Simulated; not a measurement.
# What other settings do to the phonons of SiSn2 (model cell, started as cuprite), part 2 of 2

Wanted: the effect of changed and faulty phonon settings on SiSn2 (model cell, started as cuprite).

DFT PBEsol, scalar-relativistic, plane waves, PAW.

So far, highest frequency on the path or at a solved wavevector (cm⁻¹): step 3 (phonons on a q mesh) 363.

The structure was built from a prototype and need not be the compound's stable phase.

## (4) Test: a smaller cell

The change under test: a smaller cell. A smaller cell should stiffen most modes. Against the base run the input also has a cap on SCF iterations.

Contents of input.yaml:

```yaml
crystal:
  lattice:
    - [5.4786611147, 0.0, 0.0]
    - [0.0, 5.4786611147, 0.0]
    - [0.0, 0.0, 5.4786611147]
  atoms:
    - { symbol: Si, position: [0.0, 0.0, 0.0] }
    - { symbol: Si, position: [0.5, 0.5, 0.5] }
    - { symbol: Sn, position: [0.25, 0.25, 0.25] }
    - { symbol: Sn, position: [0.75, 0.75, 0.25] }
    - { symbol: Sn, position: [0.75, 0.25, 0.75] }
    - { symbol: Sn, position: [0.25, 0.75, 0.75] }
kpoints:
  mp_grid: { grid: [6, 6, 6] }
hamiltonian:
  xc: pbesol
scf:
  occupations: { method: methfessel_paxton, width: 0.2 }
  max_iter: 50
output:
  eigenvalues: true
phonons:
  method: dfpt
  qmesh: [2, 2, 2]
  temperatures: { t_max: 1000, t_step: 50 }
  qpath:
    path:
      - [[0.0, 0.0, 0.0], [0.0, 0.5, 0.0], [0.5, 0.5, 0.0], [0.0, 0.0, 0.0], [0.5, 0.5, 0.5], [0.0, 0.5, 0.0]]
      - [[0.5, 0.5, 0.5], [0.5, 0.5, 0.0]]
    npoints: 10
```

Run with:

```
$ dft run input.yaml --threads 8 --pin off --max-ram 14336MiB --backend cpu --events-out ev --progress --plain --runs-dir out
```

Numbers of over 12 decimals in the logs are rounded to 6 here.

The program printed:

```text
[...]
Crystal: 6 atoms, lattice volume = 164.446 Å³
Basis set: ecut = 420 eV, 3191 PW (Γ), exchange–correlation on 80×80×80 points (8 copies of the dense FFT grid, shifted against one another)
Bands: 39, of which v1, the nominal top of the filled ones, is band 32 counted from 1 (31 counted from 0)
Symmetry: 48 space group operations
k-points: 20 of 216
[...]
SCF iter   1: F=—  HF=-25036.657807 eV  |F-HF|=—  |Δ(HF+E_count)|=         —  Δρ=4.59e-3  dr2=6.17e-2  ethr=1.77e-3  ⟨swp⟩=9.7  Hψ=3711  notcnv=0
[...]
SCF iter   9: F=-25036.641013 eV  HF=-25036.641013 eV  |F-HF|=0.00e0  |Δ(HF+E_count)|=    0.00e0  S|Δr|=    0.00e0  Δρ=5.09e-8  dr2=5.10e-12  ethr=1.00e-12  ⟨swp⟩=12.9  Hψ=4604  notcnv=0
SCF 1 converged in 9 iterations: F = -25036.641013 eV  dr2 = 5.10e-12
[...]
SCF iter   6: F=-25036.641013 eV  HF=-25036.641013 eV  |F-HF|=7.28e-12  |Δ(HF+E_count)|=  2.91e-11  S|Δr|=    0.00e0  Δρ=3.64e-8  dr2=4.69e-12  ethr=1.00e-12  ⟨swp⟩=5.5  Hψ=1880  notcnv=0
SCF 2 converged in 6 iterations: F = -25036.641013 eV  dr2 = 4.69e-12
[...]
SCF converged after 9 iterations
[...]
Free energy (F): -25036.641013 eV
[...]
Internal energy: -25036.632745 eV  (E = F + TS)
E sigma→0 (E₀):  -25036.638946 eV
Entropy (-TS):   -0.008268 eV (-1.378 meV/atom)
Fermi energy:    8.263617 eV
[...]
--- Band table (eV; the first three rows and the last of 20) ---
  k-point 0: bands = [... 28 lower, 5.3144, 5.3144, 6.4573, 9.3434, 9.3434, 9.3434, 9.8100, 9.8100, ... 3 higher]
  k-point 1: bands = [... 28 lower, 5.4633, 5.7405, 7.2232, 8.6753, 8.7223, 8.7223, 9.9102, 10.2807, ... 3 higher]
  k-point 2: bands = [... 28 lower, 5.9051, 6.8046, 7.5851, 8.4320, 8.4564, 8.4564, 9.4802, 9.5065, ... 3 higher]
  k-point 19: bands = [... 28 lower, 7.8089, 7.8089, 7.8089, 8.9759, 10.3120, 10.3120, 10.5901, 10.5901, ... 3 higher]
[...]
ASR residual: 3.121e-5 → 0.000e0 eV/Å²; symmetrization residual: 3.499e-6 eV/Å²
  ASR residual per site (eV/Å²): 3.12e-5 3.12e-5 1.21e-5 1.21e-5 1.21e-5 1.21e-5
[...]
--- Phonons (arbitrary-q DFPT): 4 irreducible q on the 2×2×2 mesh ---
[...]
interpolated dispersion: 62 rows × 18 modes
[...]
```

Elapsed: 1.7 min, on 8 threads of Arm Neoverse V2, shared host; peak memory 2.2 GiB.

The run finished. A setting was moved off its sound value on purpose, so it serves as a test and not as the result.

The fault put into the input: a cell 5 % too short on each side.

## (5) Test: cold smearing 0.2 eV

The change under test: cold smearing 0.2 eV. Smearing changes how the states near the Fermi level or the gap screen a displacement.

Changes to input.yaml since step 4:

```diff
@@ -2,5 +2,5 @@
   lattice:
-    - [5.4786611147, 0.0, 0.0]
-    - [0.0, 5.4786611147, 0.0]
-    - [0.0, 0.0, 5.4786611147]
+    - [5.7670116997, 0.0, 0.0]
+    - [0.0, 5.7670116997, 0.0]
+    - [0.0, 0.0, 5.7670116997]
   atoms:
@@ -17,4 +17,3 @@
 scf:
-  occupations: { method: methfessel_paxton, width: 0.2 }
-  max_iter: 50
+  occupations: { method: cold, width: 0.2 }
 output:
```

The program printed:

```text
[...]
Crystal: 6 atoms, lattice volume = 191.802 Å³
Basis set: ecut = 420 eV, 3743 PW (Γ), exchange–correlation on 80×80×80 points (8 copies of the dense FFT grid, shifted against one another)
Bands: 39, of which v1, the nominal top of the filled ones, is band 32 counted from 1 (31 counted from 0)
Symmetry: 48 space group operations
k-points: 20 of 216
[...]
SCF iter   1: F=—  HF=-25037.251893 eV  |F-HF|=—  |Δ(HF+E_count)|=         —  Δρ=4.24e-3  dr2=7.80e-2  ethr=1.77e-3  ⟨swp⟩=9.2  Hψ=3576  notcnv=0
[...]
SCF iter  10: F=-25037.234096 eV  HF=-25037.234096 eV  |F-HF|=7.28e-12  |Δ(HF+E_count)|=  7.28e-12  S|Δr|=    0.00e0  Δρ=2.51e-8  dr2=1.87e-12  ethr=1.00e-12  ⟨swp⟩=12.6  Hψ=4066  notcnv=0
SCF 1 converged in 10 iterations: F = -25037.234096 eV  dr2 = 1.87e-12
[...]
SCF iter   5: F=-25037.234096 eV  HF=-25037.234096 eV  |F-HF|=7.28e-12  |Δ(HF+E_count)|=  7.28e-12  S|Δr|=    0.00e0  Δρ=2.72e-8  dr2=2.25e-12  ethr=1.00e-12  ⟨swp⟩=5.2  Hψ=2369  notcnv=0
SCF 2 converged in 5 iterations: F = -25037.234096 eV  dr2 = 2.25e-12
[...]
SCF converged after 10 iterations
[...]
Free energy (F): -25037.234096 eV
[...]
Internal energy: -25037.230478 eV  (E = F + TS)
E sigma→0 (E₀):  -25037.232890 eV
Entropy (-TS):   -0.003618 eV (-0.603 meV/atom)
Fermi energy:    6.442290 eV
[...]
--- Band table (eV; the first three rows and the last of 20) ---
  k-point 0: bands = [... 28 lower, 4.1345, 4.1345, 4.1411, 7.5348, 7.5348, 7.5348, 7.8707, 7.8707, ... 3 higher]
  k-point 1: bands = [... 28 lower, 4.2633, 4.4433, 5.0200, 6.9781, 6.9781, 7.0074, 7.9311, 8.2393, ... 3 higher]
  k-point 2: bands = [... 28 lower, 4.6458, 5.2464, 6.0927, 6.1694, 6.7193, 6.7193, 7.5170, 7.6519, ... 3 higher]
  k-point 19: bands = [... 28 lower, 5.8796, 6.0988, 6.0988, 6.0988, 8.3794, 8.3794, 8.4744, 8.4744, ... 3 higher]
[...]
ASR residual: 1.311e-5 → 0.000e0 eV/Å²; symmetrization residual: 2.808e-6 eV/Å²
  ASR residual per site (eV/Å²): 4.72e-6 4.72e-6 1.31e-5 1.31e-5 1.31e-5 1.31e-5
[...]
--- Phonons (arbitrary-q DFPT): 4 irreducible q on the 2×2×2 mesh ---
[...]
interpolated dispersion: 62 rows × 18 modes
[...]
```

The job ended after 1.9 min (8 threads; peak memory 2.5 GiB).

Numbers from this step:

```yaml
sum_rule_residual_before_enforcement: 1.31e-5 eV/Å²
lowest_frequency_on_the_path: -106.9 cm⁻¹
highest_frequency_on_the_path_or_at_a_solved_wavevector: 364.1 cm⁻¹
highest_optical_mode_at_the_zone_centre_no_lo_to_term: 355.4 cm⁻¹
lowest_optical_zone_centre_mode: -88.79 cm⁻¹
lowest_mode_on_the_q_mesh_acoustic_modes_at_gamma_apart: -106.9 cm⁻¹
```

Frequencies (cm⁻¹) solved at each irreducible wavevector; negative means imaginary. Frequencies by wavevector, by row:

| q in reciprocal lattice units | star | mode 1 | mode 2 | mode 3 | mode 4 | mode 16 | mode 17 | mode 18 |
| --- | --- | --- | --- | --- | --- | --- | --- | --- |
| 0 0 0 | 1 | -88.8 | -88.8 | -88.8 | -86.1 | 355.4 | 355.4 | 355.4 |
| 0 0 -0.5 | 3 | -85.7 | -85.7 | -77.2 | -77.2 | 325.5 | 363.9 | 363.9 |
| 0 -0.5 -0.5 | 3 | -90.8 | -90.8 | -84 | -84 | 321.1 | 359.9 | 359.9 |
| -0.5 -0.5 -0.5 | 1 | -106.9 | -106.9 | -106.9 | -65.6 | 353 | 353 | 353 |

Patterns of degenerate modes are one choice out of their space. Modes at Γ, with each element's share of the kinetic energy (negative means imaginary):

| mode | frequency (cm⁻¹) | symmetry | Si % | Sn % |
| --- | --- | --- | --- | --- |
| 1 | -88.8 | T2u | 0 | 100 |
| 2 | -88.8 | T2u | 0 | 100 |
| 3 | -88.8 | T2u | 0 | 100 |
| 4 | -86.1 | T1u | 22 | 78 |
| 5 | -86.1 | T1u | 22 | 78 |
| 6 | -86.1 | T1u | 22 | 78 |
| 7 | -79.8 | Eu | 0 | 100 |
| 8 | -79.8 | Eu | 0 | 100 |
| 9 | 0.0 | acoustic | 11 | 89 |
| 10 | 0.0 | acoustic | 11 | 89 |
| 11 | 0.0 | acoustic | 11 | 89 |
| 12 | 193.2 | A2u | 0 | 100 |
| 13 | 271.7 | T2g | 100 | 0 |
| 14 | 271.7 | T2g | 100 | 0 |
| 15 | 271.7 | T2g | 100 | 0 |
| 16 | 355.4 | T1u | 68 | 32 |
| 17 | 355.4 | T1u | 68 | 32 |
| 18 | 355.4 | T1u | 68 | 32 |

With cold smearing 0.2 eV the modes on the same q mesh, paired by rank, move by up to 3.3 cm⁻¹.

## (6) Summary of results

* highest optical mode at the zone centre (no LO-TO term), base: 355 cm⁻¹
* lowest optical zone-centre mode, base: -88.4 cm⁻¹
* highest optical mode at the zone centre (no LO-TO term), cold smearing 0.2 eV: 355 cm⁻¹
* lowest optical zone-centre mode, cold smearing 0.2 eV: -88.8 cm⁻¹

**Reading.** Of the tests that ran, the largest move (103.1 cm⁻¹) comes with a smaller cell. With a smaller cell the modes on the same q mesh, paired by rank, move by up to 103.1 cm⁻¹, and the result is not to be trusted. With cold smearing 0.2 eV the modes on the same q mesh, paired by rank, move by up to 3.3 cm⁻¹. The base run itself has imaginary modes: it ran to its end, but the structure is not a minimum. With no gap, or one that is small against the smearing, the frequencies hang on the k mesh and the smearing, most of all near Kohn anomalies. Spin-orbit coupling is left out, which can matter for the heavy elements here. The starting cell was built on a prototype and not taken from a measurement, so the phase need not exist. These are harmonic frequencies at zero temperature: anharmonic shifts, linewidths and thermal expansion are left out.

[Logs are printed without paths, hosts, clocks, repeated set-up lines and the standing remarks that a program may print on its own settings, such as how far it seeks lower states.]

[Hosts, paths, dates, database ids (printed as entryN), source tags and the programs' standing remarks are cut or masked in the printed files.]
